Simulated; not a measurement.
# Y2CO2 monolayer: from the cell to its phonons

Task: relax Y2CO2 monolayer, then find its harmonic phonons.

Program: an electronic-structure code. Level of theory: DFT PBEsol, scalar-relativistic, plane waves, PAW; PAW set soft_1. Results are calculated unless marked as measured.

Report form: the programs' logs are mostly left out.

### Step 1. Set-up

The cell holds 5 atoms: 1 C, 2 Y and 2 O. Cell: a = 3.600 Å, b = 3.600 Å, c = 20.000 Å, α = 90.0°, β = 90.0°, γ = 120.0°. Vacuum lies along c.

### Step 2. Rough relaxation

The start is far from rest, so a relaxation with loose tolerances brings it close first.

The program solves this slab on a cell height of its own, 32.6 Å, in place of the one typed.

The input, input.yaml:

```yaml
crystal:
  lattice:
    - [3.6, 0.0, 0.0]
    - [-1.8, 3.11769, 0.0]
    - [0.0, 0.0, 20.0]
  atoms:
    - { symbol: C, position: [0.0, 0.0, 0.5] }
    - { symbol: "Y", position: [0.333333, 0.666667, 0.56] }
    - { symbol: "Y", position: [0.666667, 0.333333, 0.44] }
    - { symbol: O, position: [0.666667, 0.333333, 0.61] }
    - { symbol: O, position: [0.333333, 0.666667, 0.39] }
  periodic: [true, true, false]
kpoints:
  mp_grid: { grid: [6, 6, 1] }
hamiltonian:
  xc: pbesol
  pseudopotentials: { kind: paw, paw: { folder: soft_1 }, xc_functional: pbe }
scf:
  occupations: { method: gaussian, width: 0.1 }
output:
  forces: true
  stress: true
  eigenvalues: true
relax:
  adjacent_minimum: "off"
  f_tol: 0.05
  max_steps: 80
  cell: { stress_2d_tol: 0.02 }
```

Started as:

```
$ dft run input.yaml --threads 4 --pin off --max-ram 16384MiB --backend cpu --events-out ev --progress --plain --runs-dir out
```

Elapsed: 15 s, on 4 threads of Arm Neoverse V2, shared host; peak memory 0.66 GiB.

The steps of the relaxation:

```
step  energy less that of the first step (eV)  largest force component (eV/Å)  volume (Å³)
   1                                   0.0000                          5.3930       365.89
   2                                  -1.4574                          1.6976       367.61
   3                                  -1.8953                          0.7310       350.67
   4                                  -1.9773                          0.0950       340.10
   5                                  -1.9859                          0.0498       345.41
   6                                  -1.9861                          0.0100       345.75
   7                                  -1.9861                          0.0046       345.75
   8                                  -1.9861                          0.0001       345.76
  9*                                  -1.9818                          0.0001       345.76
  10                                  -1.9819                          0.0001       345.44
 11*                                  -1.9818                          0.0000       345.44
```

Relaxation steps marked * repeat the geometry before them on a plane-wave basis chosen anew for their cell, so energy and pressure can jump there.

The run keeps the 12 symmetry operations that it works with, so distortions that break them were not tested.

```
cell as run  before  after  change
      a (Å)   3.600  3.498  -2.8 %
      b (Å)   3.600  3.498  -2.8 %
```

The atoms that moved most (Å, along periodic axes as changes of fractional coordinates times the final cell, across vacuum about the mean position):

```
atom     dx     dy      dz  length
  Y3  0.000  0.000  -0.533   0.533
  Y2  0.000  0.000   0.533   0.533
  O4  0.000  0.000   0.276   0.276
  O5  0.000  0.000  -0.276   0.276
```

The relaxed structure:

```
C Y O
1.0
     3.49794    0.00000    0.00000
    -1.74897    3.02931    0.00000
     0.00000    0.00000   32.60000
C Y O
1 2 2
Direct
  0.00000 0.00000 0.30675
  0.33333 0.66667 0.35992
  0.66667 0.33333 0.25357
  0.66667 0.33333 0.38271
  0.33333 0.66667 0.23078
```

This step gave:

| Property | Result |
| --- | --- |
| gap on the k-mesh | 0 eV |
| area per atom | 2.119 Å² |

The relaxation ends with a largest force component of 4.5e-5 eV/Å.

### Step 3. Relaxation

The cell and atoms are relaxed, since residual forces and stress would shift the frequencies.

The program solves this slab on a cell height of its own, 33.7 Å, in place of the one typed.

The input, input.yaml:

```yaml
crystal:
  lattice:
    - [3.4979449877, 0.0, 0.0]
    - [-1.7489724938, 3.0293092204, 0.0]
    - [0.0, 0.0, 32.6]
  atoms:
    - { symbol: C, position: [0.0, 0.0, 0.3067484663] }
    - { symbol: "Y", position: [0.3333333333, 0.6666666667, 0.3599221163] }
    - { symbol: "Y", position: [0.6666666667, 0.3333333333, 0.2535748163] }
    - { symbol: O, position: [0.6666666667, 0.3333333333, 0.382713098] }
    - { symbol: O, position: [0.3333333333, 0.6666666667, 0.2307838345] }
  periodic: [true, true, false]
kpoints:
  mp_grid: { grid: [12, 12, 1] }
hamiltonian:
  xc: pbesol
  pseudopotentials: { kind: paw, paw: { folder: soft_1 }, xc_functional: pbe }
scf:
  occupations: { method: gaussian, width: 0.1 }
output:
  forces: true
  stress: true
  eigenvalues: true
  write_density: true
  write_potential: true
  elf: true
  volumetric_format: npy
relax:
  adjacent_minimum: "off"
  f_tol: 0.005
  max_steps: 80
  cell: { stress_2d_tol: 0.02 }
```

The job ended after 16 s (4 threads; peak memory 0.73 GiB; 60 s of CPU time).

Step by step:

```
step  energy less that of the first step (eV)  largest force component (eV/Å)  volume (Å³)
   1                                   0.0000                          0.0367       357.16
   2                                   0.0001                          0.0401       355.95
   3                                  -0.0010                          0.0065       356.10
   4                                  -0.0009                          0.0005       356.17
  5*                                  -0.0006                          0.0005       356.17
```

Relaxation steps marked * repeat the geometry before them on a plane-wave basis chosen anew for their cell, so energy and pressure can jump there. Relaxation step 2 was tried and not accepted.

Forces are held to the 12 operations that the run works with; a distortion that breaks them can't arise in this run.

```
cell as run  before  after  change
      a (Å)   3.498  3.493  -0.1 %
      b (Å)   3.498  3.493  -0.1 %
```

The atoms that moved most (Å, along periodic axes as changes of fractional coordinates times the final cell, across vacuum about the mean position):

```
atom     dx     dy      dz  length
  O4  0.000  0.000   0.013   0.013
  O5  0.000  0.000  -0.013   0.013
  Y3  0.000  0.000  -0.011   0.011
  Y2  0.000  0.000   0.011   0.011
```

The relaxed structure:

```xyz
5
Lattice="3.4931 0.0000 0.0000 -1.7465 3.0251 0.0000 0.0000 0.0000 33.7058" Properties=species:S:1:pos:R:3
C     0.0000    0.0000   10.0000
Y     0.0000    2.0167   11.7449
Y     1.7465    1.0084    8.2551
O     1.7465    1.0084   12.4896
O     0.0000    2.0167    7.5104
```

Numbers from this step:

| Item | Value |
| --- | --- |
| area per atom | 2.113 Å² |

ELF in the ac plane at fractional y = 0.333, with atoms of Y and O within 0.2 Å of it. It is the smooth field of the valence electrons, not physical close to the nuclei.

Ten even steps from '0' (0.00) to '9' (0.67), each cell a mean:
```
00000000000000
00000000000000
00000000000000
00000000000000
00000000000000
00000000000000
00000000000000
00000000000000
00000000000000
00000000000000
00000000000000
00000000000000
00000000000000
00000001111100
20001589999997
23442258888863
56665432111224
34443357877764
35764258999973
23332100000000
00000000000000
00000000000000
00000000000000
00000000000000
```
Columns run along a (3.5 Å), rows up along c (33.7 Å). Atoms in or near the plane, at fractional coordinates: Y at (0.67, 0.24), O at (0.67, 0.37).

Valence density in the ac plane at fractional y = 0.333, with atoms of Y and O within 0.2 Å of it. It is the smooth field of the valence electrons, not physical close to the nuclei.

Ten steps, logarithmic in the rise over the least value, from '_' (0.0 e/Å³) to '@' (2.9 e/Å³), each cell a mean:
```
____________________________
____________________________
____________________________
____________________________
____________________________
____________________________
____________________________
____________________________
____________________________
____________________________
____________________________
____________________________
____________________________
____________________________
::::....::--++##%%@@@@##**==
==++++++++++++##@@@@@@%%**++
==========----::::::::::----
============**%%%%%%%%%%##++
==========++**%%@@@@@@%%##++
..............____________..
____________________________
____________________________
____________________________
____________________________
```
Columns run along a (3.5 Å), rows up along c (33.7 Å). Atoms in or near the plane, at fractional coordinates: Y at (0.67, 0.24), O at (0.67, 0.37).

Electrostatic potential energy in the ac plane at fractional y = 0.333, with atoms of Y and O within 0.2 Å of it. With pseudopotentials it is smooth inside the atoms' cores, unlike the true potential.

Ten even steps from '_' (-25 eV) to '@' (0 eV), each cell a mean:
```
@@@@@@@@@@@@@@@@@@@@@@@@@@@@
@@@@@@@@@@@@@@@@@@@@@@@@@@@@
@@@@@@@@@@@@@@@@@@@@@@@@@@@@
@@@@@@@@@@@@@@@@@@@@@@@@@@@@
@@@@@@@@@@@@@@@@@@@@@@@@@@@@
@@@@@@@@@@@@@@@@@@@@@@@@@@@@
@@@@@@@@@@@@@@@@@@@@@@@@@@@@
@@@@@@@@@@@@@@@@@@@@@@@@@@@@
@@@@@@@@@@@@@@@@@@@@@@@@@@@@
@@@@@@@@@@@@@@@@@@@@@@@@@@@@
@@@@@@@@@@@@@@@@@@@@@@@@@@@@
@@@@@@@@@@@@@@@@@@@@@@@@@@@@
@@@@@@@@@@@@@@@@@@@@@@@@@@@@
@@@@@@@@@@@@@@@@@@@@@@@@@@@@
@@%%%%%%@@@@@@**++====**%%@@
**======++**##==------==**##
%%######%%%%%%@@@@@@@@@@%%%%
##%%%%%%##**--::........::++
##%%%%%%##**--..________..==
@@@@@@@@@@@@@@@@@@%%%%@@@@@@
@@@@@@@@@@@@@@@@@@@@@@@@@@@@
@@@@@@@@@@@@@@@@@@@@@@@@@@@@
@@@@@@@@@@@@@@@@@@@@@@@@@@@@
@@@@@@@@@@@@@@@@@@@@@@@@@@@@
```
Columns run along a (3.5 Å; values clipped at the 3rd and 97th percentile), rows up along c (33.7 Å). Atoms in or near the plane, at fractional coordinates: Y at (0.67, 0.24), O at (0.67, 0.37).

### Step 4. Relaxing to small forces for the phonons

Phonons need a cell at rest on their own settings, so the relaxation is repeated with tight tolerances on forces and stress on the k mesh and occupations of the first response run.

The input, input.yaml:

```yaml
crystal:
  lattice:
    - [3.4930944029, 0.0, 0.0]
    - [-1.7465472014, 3.0251084907, 0.0]
    - [0.0, 0.0, 33.7057879802]
  atoms:
    - { symbol: C, position: [0.0, 0.0, 0.2966849494] }
    - { symbol: "Y", position: [0.3333333333, 0.6666666667, 0.3484549148] }
    - { symbol: "Y", position: [0.6666666667, 0.3333333333, 0.244914984] }
    - { symbol: O, position: [0.6666666667, 0.3333333333, 0.3705480187] }
    - { symbol: O, position: [0.3333333333, 0.6666666667, 0.22282188] }
  periodic: [true, true, false]
kpoints:
  mp_grid: { grid: [12, 12, 1] }
hamiltonian:
  xc: pbesol
  pseudopotentials: { kind: paw, paw: { folder: soft_1 }, xc_functional: pbe }
scf:
  occupations: { method: methfessel_paxton, width: 0.2 }
output:
  forces: true
  stress: true
  eigenvalues: true
relax:
  adjacent_minimum: "off"
  f_tol: 0.001
  max_steps: 60
  cell: { stress_2d_tol: 0.002 }
```

Elapsed: 21 s, on 4 threads; peak memory 0.73 GiB.

Little changed from the start: no atom moved by 0.005 Å and no cell edge by 0.1 %.

Numbers from this step:

| Property | Result |
| --- | --- |
| area per atom | 2.112 Å² |

The largest force component left is 0.045 meV/Å, within the tolerances set.

### Step 5. Linear response at the zone centre

The zone centre comes first: it holds the modes that light can see, as far as symmetry allows. No field response is asked, since the mesh shows no gap.

input.yaml, the sections that differ from step 4:

```yaml
crystal:
  lattice:
    - [3.4919716954, 0.0, 0.0]
    - [-1.7459858477, 3.0241361975, 0.0]
    - [0.0, 0.0, 33.7057879802]
  atoms:
    - { symbol: C, position: [0.0, 0.0, 0.2966849494] }
    - { symbol: "Y", position: [0.3333333333, 0.6666666667, 0.3485361879] }
    - { symbol: "Y", position: [0.6666666667, 0.3333333333, 0.2448337109] }
    - { symbol: O, position: [0.6666666667, 0.3333333333, 0.3706391467] }
    - { symbol: O, position: [0.3333333333, 0.6666666667, 0.2227307521] }
  periodic: [true, true, false]
output:
  eigenvalues: true
phonons:
  method: dfpt
# kpoints, hamiltonian, scf: as in step 4
# relax: removed
```

Run time: 1.9 min. Hardware: 4 threads; peak memory 1.7 GiB.

This step gave:

```
sum-rule residual before enforcement                    : 5.53e-5 eV/Å²
point group                                             : -3m
highest optical mode at the zone centre (no LO-TO term) : 443.6 cm⁻¹
lowest optical zone-centre mode                         : 65.1 cm⁻¹
```

Patterns of degenerate modes are one choice out of their space. Modes at Γ, with each element's share of the kinetic energy:

```
mode  frequency (cm⁻¹)  symmetry  C %  Y %  O %
   1               0.0  acoustic    5   80   14
   2               0.0  acoustic    5   80   14
   3               0.0  acoustic    5   80   14
   4              65.1        Eg    0   86   14
   5              65.1        Eg    0   86   14
   6             105.3       A1g    0   86   14
   7             279.8        Eu   93    7    0
   8             279.8        Eu   93    7    0
   9             400.9       A2u   46   18   36
  10             419.8       A1g    0   14   86
  11             429.9        Eg    0   14   86
  12             429.9        Eg    0   14   86
  13             437.6       A2u   49    1   50
  14             443.6        Eu    2   13   85
  15             443.6        Eu    2   13   85
```

Displacements in mode 4 (65.1 cm⁻¹), the largest set to 1:
```
C1   0.00  0.00  0.00
Y2  -0.60  1.00  0.00
Y3   0.60 -1.00  0.00
O4  -0.57  0.95  0.00
O5   0.57 -0.95  0.00
```

Displacements in mode 14 (443.6 cm⁻¹), the largest set to 1:
```
C1  -0.24  0.00  0.00
Y2  -0.16  0.00  0.00
Y3  -0.16  0.00  0.00
O4   1.00  0.00  0.00
O5   1.00  0.00  0.00
```

Before it was imposed, the acoustic sum rule was missed by 5.5e-5 eV/Å². Small misses are needed for a sound result but don't prove that mesh and cutoff are converged. The lowest optical mode is real, 65.1 cm⁻¹.

(Part 1 of 2 ends here.)

[Logs are printed without paths, hosts, clocks, repeated set-up lines and the standing remarks that a program may print on its own settings, such as how far it seeks lower states.]

[Hosts, paths, dates, database ids (printed as entryN), source tags and the programs' standing remarks are cut or masked in the printed files.]
